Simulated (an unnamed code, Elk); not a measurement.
**Bonding as seen by X-rays: CuNiS2**

The structure of CuNiS2 used here is made up (a known structure type with other elements) and was relaxed beforehand with PBEsol. The aim is the Fourier transform of its all-electron density, F(hkl), set beside the sum over free spherical atoms that refinements use.

Method: DFT, PBE, all-electron APW+lo, Dirac cores, scalar-relativistic bands, static density, no spin, in Elk 11.2.3 (patched build).

The structure was built from a prototype and need not be the compound's stable phase.

## Step 1: Set-up

Symmetry: P-42m, No. 111, tetragonal system. Conventional cell: a = 5.058 Å, b = 5.058 Å, c = 5.029 Å, α = 90.00°, β = 90.00°, γ = 90.00°. Cu has 4 S at 2.28 Å and 2 Cu at 2.51 Å nearest. Nearest to Cu lie 4 S at 2.28 Å and 2 Cu at 2.51 Å and 4 Ni at 2.53 Å. Nearest to Ni lie 4 S at 2.19 Å. Nearest to S lie 2 Ni at 2.19 Å and 2 Cu at 2.28 Å. Farther neighbours and most contacts between anions are not listed.

## Step 2: Ground state and structure factors

An all-electron density is needed, since X-rays see the cores too. Task 0 finds the density and task 195 Fourier-transforms it; tshift is off so that phases refer to the origin typed.

Contents of elk.in:

```
tasks
  0
  195

xctype
  20

spinpol
  .false.

rgkmax
  7.0

gmaxvr
  14.0

lmaxo
  7

lmaxapw
  8

swidth
  0.002

tshift
  .false.

ramdisk
  .false.

hmaxvr
  5.5

maxscl
  120

epspot
  1e-06

sppath
  './'

avec
  9.55843778314 -0.00000000000 0.00000000000
  -0.00000000000 9.55843778314 -0.00000000000
  0.00000000000 -0.00000000000 9.50366350745

atoms
  3
  'Cu.in'
  2
  0.0000000000 0.0000000000 0.5000000000   0.000000 0.000000 0.000000
  0.0000000000 0.0000000000 0.0000000000   0.000000 0.000000 0.000000
  'Ni.in'
  2
  0.0000000000 0.5000000000 0.0000000000   0.000000 0.000000 0.000000
  0.5000000000 0.0000000000 0.0000000000   0.000000 0.000000 0.000000
  'S.in'
  4
  0.2662354391 0.7337645609 0.2491239153   0.000000 0.000000 0.000000
  0.7337645609 0.7337645609 0.7508760847   0.000000 0.000000 0.000000
  0.2662354391 0.2662354391 0.7508760847   0.000000 0.000000 0.000000
  0.7337645609 0.2662354391 0.2491239153   0.000000 0.000000 0.000000

ngridk
  5 5 5
```

On the command line:

```console
> OMP_NUM_THREADS=4 elk
```

Numbers of over 12 decimals in the logs are rounded to 6 here.

Log:

```text
┌─────────────────────────┐
│ Elk code version 11.2.3 │
└─────────────────────────┘

All units are atomic (Hartree, Bohr, etc.)

┌─────────────────────────────────────────────────┐
│ Ground-state run starting from atomic densities │
└─────────────────────────────────────────────────┘

Lattice vectors :
   9.558437783      -0.000000000       0.000000000
  -0.000000000       9.558437783      -0.000000000
   0.000000000      -0.000000000       9.503663507

Reciprocal lattice vectors :
  0.6573443746       0.000000000       0.000000000
   0.000000000      0.6573443746       0.000000000
   0.000000000       0.000000000      0.6611329728

Unit cell volume      :    868.2901738
Brillouin zone volume :   0.2856766331

Muffin-tin inner radius fraction :   0.1000000000E-01

Nuclei treated as point charges

Species : 1 (Cu)
 parameters loaded from : Cu.in
 name : copper
 nuclear charge    :   -29.00000000
 electronic charge :    29.00000000
 atomic mass :    115837.2717
 muffin-tin radius :    2.326123246
 number of radial points in muffin-tin :    993
 inner part over the whole radius :   0.9984553215E-02
 number on inner part of muffin-tin    :    701
 approximate nuclear radius :   0.7406004541E-04
 number of mesh points to nuclear radius :    337
 atomic positions (lattice), magnetic fields (Cartesian) :
  1 :   0.00000000  0.00000000  0.50000000    0.00000000  0.00000000  0.00000000
  2 :   0.00000000  0.00000000  0.00000000    0.00000000  0.00000000  0.00000000

Species : 2 (Ni)
 parameters loaded from : Ni.in
 name : nickel
 nuclear charge    :   -28.00000000
 electronic charge :    28.00000000
 atomic mass :    106991.5231
 muffin-tin radius :    2.129782655
 number of radial points in muffin-tin :    993
 inner part over the whole radius :   0.9982371402E-02
 number on inner part of muffin-tin    :    699
 approximate nuclear radius :   0.7325707712E-04
 number of mesh points to nuclear radius :    337
 atomic positions (lattice), magnetic fields (Cartesian) :
  1 :   0.00000000  0.50000000  0.00000000    0.00000000  0.00000000  0.00000000
  2 :   0.50000000  0.00000000  0.00000000    0.00000000  0.00000000  0.00000000

Species : 3 (S)
 parameters loaded from : S.in
 name : sulphur
 nuclear charge    :   -16.00000000
 electronic charge :    16.00000000
 atomic mass :    58450.91931
 muffin-tin radius :    1.931711909
 number of radial points in muffin-tin :    793
 inner part over the whole radius :   0.9899901819E-02
 number on inner part of muffin-tin    :    552
 approximate nuclear radius :   0.6195814986E-04
 number of mesh points to nuclear radius :    253
 atomic positions (lattice), magnetic fields (Cartesian) :
  1 :   0.26623544  0.73376456  0.24912392    0.00000000  0.00000000  0.00000000
  2 :   0.73376456  0.73376456  0.75087608    0.00000000  0.00000000  0.00000000
  3 :   0.26623544  0.26623544  0.75087608    0.00000000  0.00000000  0.00000000
  4 :   0.73376456  0.26623544  0.24912392    0.00000000  0.00000000  0.00000000

Total number of atoms per unit cell :    8
Total muffin-tin volume :    307.1501597
 ratio of muffin-tin to unit cell volume :   0.3537413746

Spin treatment :
 spin-unpolarised

Number of Bravais lattice symmetries :   16
Number of crystal symmetries         :    8
Crystal has no inversion symmetry
Complex Hermitian eigensolver will be used

k-point grid :      5     5     5
k-point offset :    0.000000000       0.000000000       0.000000000
k-point set is reduced with full crystal symmetry group
Total number of k-points :       24

Muffin-tin radius times maximum |G+k| :    7.000000000
 using average radius
Maximum |G+k| for APW functions       :    3.365655761
Maximum (1/2)|G+k|²                   :    5.663819352
Maximum |G| for potential and density :    14.00000000
Constant for pseudocharge density :    8
 order of it for each species :   15  15  15
 order of it for pair densities of each species (exact exchange by exxq0 0: 16) :   12  10   8
Radial integration step length :    1

[...]
total energy                :     -7945.8727683609

Density of states at Fermi energy :    235.3669133
 (states/Hartree/unit cell)

Estimated indirect band gap :   0.1431057091E-02
 from k-point 18 to k-point 8
Estimated direct band gap   :   0.3150919540E-02
 at k-point 6

Charges :
 core                        :    88.00000000
 valence                     :    90.00000000
 interstitial                :    13.92936784
 muffin-tins (core leakage)
  species : 1 (Cu)
[...]
species : 2 (Ni)
[...]
species : 3 (S)
[...]
total in muffin-tins        :    164.0706322
 total calculated charge     :    177.9946921
 total charge                :    178.0000000
 error                       :   0.5307872320E-02

RMS change in Kohn-Sham potential (target) :    1.114087765     (  0.1000000000E-05)
Absolute change in total energy (target)   :    2.244485902     (  0.1000000000E-03)

[... loops 3 to 20 left out ...]

┌──────────────────┐
│ Loop number : 21 │
└──────────────────┘

Energies :
 Fermi                       :     0.209671
 sum of occupied eigenvalues :     -4541.8142396792
 electron kinetic            :      8061.0207877153
 core electron kinetic       :      7321.0594194113
 Coulomb                     :     -15644.455074512
 Coulomb potential           :     -12129.089001682
 nuclear-nuclear             :     -1081.8093613614
 electron-nuclear            :     -17025.961120809
 Hartree                     :      2463.3154076586
 Madelung                    :     -9579.9105736705
 xc potential                :     -473.74602571255
 exchange                    :     -357.08005227801
 correlation                 :     -8.026036
 electron entropic           :    -0.25828454188156E-02
 total energy                :     -7948.5429574356

Density of states at Fermi energy :    194.3115358
 (states/Hartree/unit cell)

Estimated indirect band gap :   0.1541973345E-02
 from k-point 20 to k-point 11
Estimated direct band gap   :   0.5759765499E-02
 at k-point 9

Charges :
 core                        :    88.00000000
 valence                     :    90.00000000
 interstitial                :    13.24978163
 muffin-tins (core leakage)
  species : 1 (Cu)
[...]
species : 2 (Ni)
[...]
species : 3 (S)
[...]
total in muffin-tins        :    164.7502184
 total calculated charge     :    177.9947488
 total charge                :    178.0000000
 error                       :   0.5251186796E-02

RMS change in Kohn-Sham potential (target) :   0.6715048491E-06 (  0.1000000000E-05)
Absolute change in total energy (target)   :   0.1353427160E-04 (  0.1000000000E-03)

Convergence targets achieved

┌──────────────────┐
│ Loop number : 22 │
└──────────────────┘

Energies :
 Fermi                       :     0.209671
 sum of occupied eigenvalues :     -4541.8142228498
 electron kinetic            :      8061.0207672955
 core electron kinetic       :      7321.0594293142
 Coulomb                     :     -15644.455033885
 Coulomb potential           :     -12129.089042802
 nuclear-nuclear             :     -1081.8093613614
 electron-nuclear            :     -17025.960998314
 Hartree                     :      2463.3153257907
 Madelung                    :     -9579.9105124843
 xc potential                :     -473.74594734368
 exchange                    :     -357.08004846878
 correlation                 :     -8.026035
 electron entropic           :    -0.25828468451073E-02
 total energy                :     -7948.5429333803

Density of states at Fermi energy :    194.3116644
 (states/Hartree/unit cell)

Estimated indirect band gap :   0.1541982700E-02
 from k-point 21 to k-point 11
Estimated direct band gap   :   0.5759752613E-02
 at k-point 9

Charges :
 core                        :    88.00000000
 valence                     :    90.00000000
 interstitial                :    13.24978305
 muffin-tins (core leakage)
  species : 1 (Cu)
[...]
species : 2 (Ni)
[...]
species : 3 (S)
[...]
atom 2                    :    13.66851680     (  0.4156277657E-03)
   atom 3                    :    13.66851680     (  0.4156277657E-03)
   atom 4                    :    13.66851680     (  0.4156277657E-03)
 total in muffin-tins        :    164.7502169
 total calculated charge     :    177.9947488
 total charge                :    178.0000000
 error                       :   0.5251187125E-02

┌──────────────────────────────┐
│ Self-consistent loop stopped │
└──────────────────────────────┘

Warning : core states of species 1 leak from the muffin-tin :   0.2446706968E-03

Warning : core states of species 2 leak from the muffin-tin :   0.1169923452E-02

Warning : core states of species 3 leak from the muffin-tin :   0.4156277657E-03

Wrote STATE.OUT
```

Wall time 1.7 min (4 threads of Arm Neoverse V2, shared host); peak memory 0.27 GiB; 5.8 min of CPU time.

SFACRHO.OUT:

```text

h k l indices transformed by vhmat matrix:
   1.000000000       0.000000000       0.000000000    
   0.000000000       1.000000000       0.000000000    
   0.000000000       0.000000000       1.000000000    

      h      k      l  multipl.   |H|            Re(F)            Im(F)           |F|

      0      0      0      1   0.0000000       178.00000     -0.64551794E-16   178.00000    
      1      0      0      4  0.65734437       48.287767      0.15062433E-14   48.287767    
      0      0      1      2  0.66113297       52.386908      0.15062433E-14   52.386908    
     -1     -1      0      4  0.92962533       2.5947959     -0.52737133E-14   2.5947959    
      0     -1     -1      8  0.93230812     -0.43714935E-01  0.67780951E-14  0.43714935E-01
     -1      1      1      4   1.1407454      -46.625788      -47.581573       66.618092    
     -1     -1      1      4   1.1407454      -46.625788       47.581573       66.618092    
      2      0      0      4   1.3146887       47.160923      0.56484126E-14   47.160923    
      0      0     -2      2   1.3222659       46.187089     -0.31960601E-13   46.187089    
     -2     -1      0      8   1.4698667       49.097570      0.75312167E-14   49.097570    
      0      2     -1      8   1.4715649       42.511938     -0.30124867E-14   42.511938    
      1      0     -2      8   1.4766478       49.098677      0.15062433E-13   49.098677    
     -2     -1     -1      8   1.6117087      0.34523089E-01   8.0551889       8.0552628    
      1     -2     -1      8   1.6117087      0.34523089E-01  -8.0551889       8.0552628    
     -1      1     -2      4   1.6163510       1.6636825      0.55118670       1.7526112    
     -1     -1     -2      4   1.6163510       1.6636825     -0.55118670       1.7526112    
     -2      2      0      4   1.8592507       115.02085      0.30124867E-14   115.02085    
      0      2      2      8   1.8646162       115.62042     -0.36526401E-13   115.62042
```

Elk indexes on the primitive cell of elk.in and gives |H| = 4π sin θ/λ in inverse bohr. Below, one row stands for each form hkl of the conventional cell (m members, Friedel mates merged), F is for one primitive cell and the density is static (no thermal factor). Free-atom factors are Waasmaier and Kirfel's, and R is Σm||F|−|F'||/Σm|F|.

```
hkl   m  sin θ/λ (Å⁻¹)  abs F, DFT  neutral atoms   diff.  abs of complex diff.
100   4          0.099      48.288         48.463  -0.175                 0.175
001   2          0.099      52.387         51.976  +0.411                 0.411
110   4          0.140       2.595          3.299  -0.704                 0.704
101   8          0.140       0.044          0.029  +0.015                 0.015
111   8          0.172      66.618         66.131  +0.487                 0.495
200   4          0.198      47.161         47.955  -0.794                 0.794
002   2          0.199      46.187         46.989  -0.802                 0.802
210   8          0.221      49.098         49.747  -0.649                 0.649
201   8          0.221      42.512         42.568  -0.056                 0.056
102   8          0.222      49.099         49.751  -0.652                 0.652
211  16          0.242       8.055          8.133  -0.078                 0.079
112   8          0.243       1.753          2.252  -0.500                 0.557
220   4          0.280     115.021        115.937  -0.916                 0.916
202   8          0.280     115.620        116.528  -0.908                 0.908
300   4          0.297      50.323         50.953  -0.630                 0.630
221   8          0.297      37.498         37.837  -0.339                 0.343
212  16          0.297      35.698         36.321  -0.623                 0.625
003   2          0.298      36.622         36.916  -0.293                 0.293
```

## Step 3: The highest occupied states alone

An energy window below the Fermi level keeps the highest occupied states, to see at which angles they scatter; shallow core shells can lie inside it and anion s states outside. No new self-consistency is needed.

elk.in, as its differences from that of step 2:

```diff
@@ -1,3 +1,2 @@
 tasks
-  0
   195
@@ -40,2 +39,5 @@
 
+wsfac
+  -0.231320 0.509670
+
 sppath
```

On the command line:

```console
> OMP_NUM_THREADS=4 elk
```

Log:

```text
┌─────────────────────────────────┐
│ Elk code version 11.2.3 started │
└─────────────────────────────────┘

Info(readinput): the functional depends on the density's gradient
 muffin-tin radial points multiplied by    2.00000
 (not where nrmtscf is given)

┌────────────────────┐
│ Current task : 195 │
└────────────────────┘
Info(checkmt): changed muffin-tin radius of species 1 (Cu) from   2.4000 to   2.3261
Info(checkmt): changed muffin-tin radius of species 2 (Ni) from   2.4000 to   2.1298
Info(checkmt): changed muffin-tin radius of species 3 (S) from   2.2000 to   1.9317

Info(sfacrho): density structure factors written to SFACRHO.OUT

 Energy window :  -0.2313200000      0.5096700000

┌──────────────────┐
│ Elk code stopped │
└──────────────────┘
```

Run time: 16 s. Hardware: 4 threads; peak memory 0.19 GiB.

States within 12 eV below the Fermi level hold 58.00 electrons; any levels below the window count with the cores. Their amplitudes can exceed the total, where window and core parts have opposite phase:

```
hkl  sin θ/λ (Å⁻¹)  abs F, window  abs F, all
100          0.099         16.888      48.288
001          0.099         16.157      52.387
110          0.140          2.060       2.595
101          0.140          0.048       0.044
111          0.172         14.400      66.618
200          0.198         20.837      47.161
002          0.199         20.580      46.187
210          0.221         12.979      49.098
201          0.221         10.836      42.512
102          0.222         12.935      49.099
```

## Step 4: Another functional

The difference from free atoms is small, so it is set against the change that LDA (Perdew-Wang) makes.

elk.in, as its differences from that of step 3:

```diff
@@ -1,2 +1,3 @@
 tasks
+  0
   195
@@ -4,3 +5,3 @@
 xctype
-  20
+  3
 
@@ -39,5 +40,2 @@
 
-wsfac
-  -0.231320 0.509670
-
 sppath
```

On the command line:

```console
> OMP_NUM_THREADS=4 elk
```

Log:

```text
┌─────────────────────────┐
│ Elk code version 11.2.3 │
└─────────────────────────┘

All units are atomic (Hartree, Bohr, etc.)

┌─────────────────────────────────────────────────┐
│ Ground-state run starting from atomic densities │
└─────────────────────────────────────────────────┘

Lattice vectors :
   9.558437783      -0.000000000       0.000000000
  -0.000000000       9.558437783      -0.000000000
   0.000000000      -0.000000000       9.503663507

Reciprocal lattice vectors :
  0.6573443746       0.000000000       0.000000000
[...]
atom 4                    :    13.64941706     (  0.4149231300E-03)
 total in muffin-tins        :    164.7511497
 total calculated charge     :    177.9946030
 total charge                :    178.0000000
 error                       :   0.5396987738E-02

┌──────────────────────────────┐
│ Self-consistent loop stopped │
└──────────────────────────────┘

Warning : core states of species 1 leak from the muffin-tin :   0.2531881930E-03

Warning : core states of species 2 leak from the muffin-tin :   0.1224206567E-02

Warning : core states of species 3 leak from the muffin-tin :   0.4149231300E-03

Wrote STATE.OUT
[key lines of the parts left out:]
total energy                :     -7933.8236884208
```

Wall time 79 s (4 threads); peak memory 0.21 GiB.

Against the first run R = 0.08 %; the largest change is -0.092 at 222.

## Step 5: Basis size

A smaller basis shows how fast F responds to it; the change is likely larger than the basis error of the first run, but doesn't show convergence.

elk.in, as its differences from that of step 4:

```diff
@@ -5,3 +5,3 @@
 xctype
-  3
+  20
 
@@ -11,3 +11,3 @@
 rgkmax
-  7.0
+  5.5
```

On the command line:

```console
> OMP_NUM_THREADS=4 elk
```

Log:

```text
┌─────────────────────────┐
│ Elk code version 11.2.3 │
└─────────────────────────┘

All units are atomic (Hartree, Bohr, etc.)

┌─────────────────────────────────────────────────┐
│ Ground-state run starting from atomic densities │
└─────────────────────────────────────────────────┘

Lattice vectors :
   9.558437783      -0.000000000       0.000000000
  -0.000000000       9.558437783      -0.000000000
   0.000000000      -0.000000000       9.503663507

Reciprocal lattice vectors :
  0.6573443746       0.000000000       0.000000000
[...]
atom 4                    :    13.63839307     (  0.4135767004E-03)
 total in muffin-tins        :    164.4593584
 total calculated charge     :    177.9953052
 total charge                :    178.0000000
 error                       :   0.4694775153E-02

┌──────────────────────────────┐
│ Self-consistent loop stopped │
└──────────────────────────────┘

Warning : core states of species 1 leak from the muffin-tin :   0.2446853621E-03

Warning : core states of species 2 leak from the muffin-tin :   0.1167529173E-02

Warning : core states of species 3 leak from the muffin-tin :   0.4135767004E-03

Wrote STATE.OUT
[key lines of the parts left out:]
total energy                :     -7948.3240239787
```

The job ended after 61 s (4 threads; peak memory 0.24 GiB).

Against the first run R = 0.07 %; the largest change is +0.126 at 004.

## Step 6: Settings against the effect

```
              run  R against the first run (%)  R against neutral atoms, low angle (%)  wall time
    PBE, rgkmax 7                         0.00                                    1.14    1.7 min
LDA (Perdew-Wang)                         0.08                                    1.15       79 s
       rgkmax 5.5                         0.07                                    1.16       61 s
```

## Step 7: Outcome

- R against neutral atoms, sin θ/λ < 0.3 Å⁻¹: 1.14 %
- R against neutral atoms, 0.3 to 0.71 Å⁻¹: 0.33 %

What this shows: Independent neutral atoms miss the calculated amplitudes by R = 1.14 % below 0.3 Å⁻¹ and 0.33 % from there to 0.71 Å⁻¹; by shells, 1.44 % below 0.15 Å⁻¹ (4 forms), 1.12 % 0.15 to 0.3 (14 forms), 0.51 % 0.3 to 0.45 (28 forms), 0.28 % above 0.45 (103 forms). Bonding, aspherical density and the tables' own atoms all enter these figures, and the runs don't part them. The largest change of an amplitude is -0.92 electrons, at 220. R counts amplitudes alone; phases shift too. Weak lines can change much in proportion: 112 goes from 2.25 to 1.75. The window's part falls from 58.0 electrons at the origin to at most 7.63 between 0.45 and 0.71 Å⁻¹, where compact states inside the window still scatter. Below 0.3 Å⁻¹ the changes that finished (LDA (Perdew-Wang) and rgkmax 5.5) move F by R = 0.06 % at most, against the 1.14 % that separates it from free atoms. The k-mesh has no finished test. These runs have no spin, though d or f shells may be open. Part of the difference isn't bonding: the tables are fits to free atoms and ions calculated by other methods than this functional. Thermal motion, anomalous dispersion and extinction are left out.

[Logs are printed without paths, hosts, clocks, repeated set-up lines and the standing remarks that a program may print on its own settings, such as how far it seeks lower states.]

[Hosts, paths, dates, database ids (printed as entryN), source tags and the programs' standing remarks are cut or masked in the printed files.]
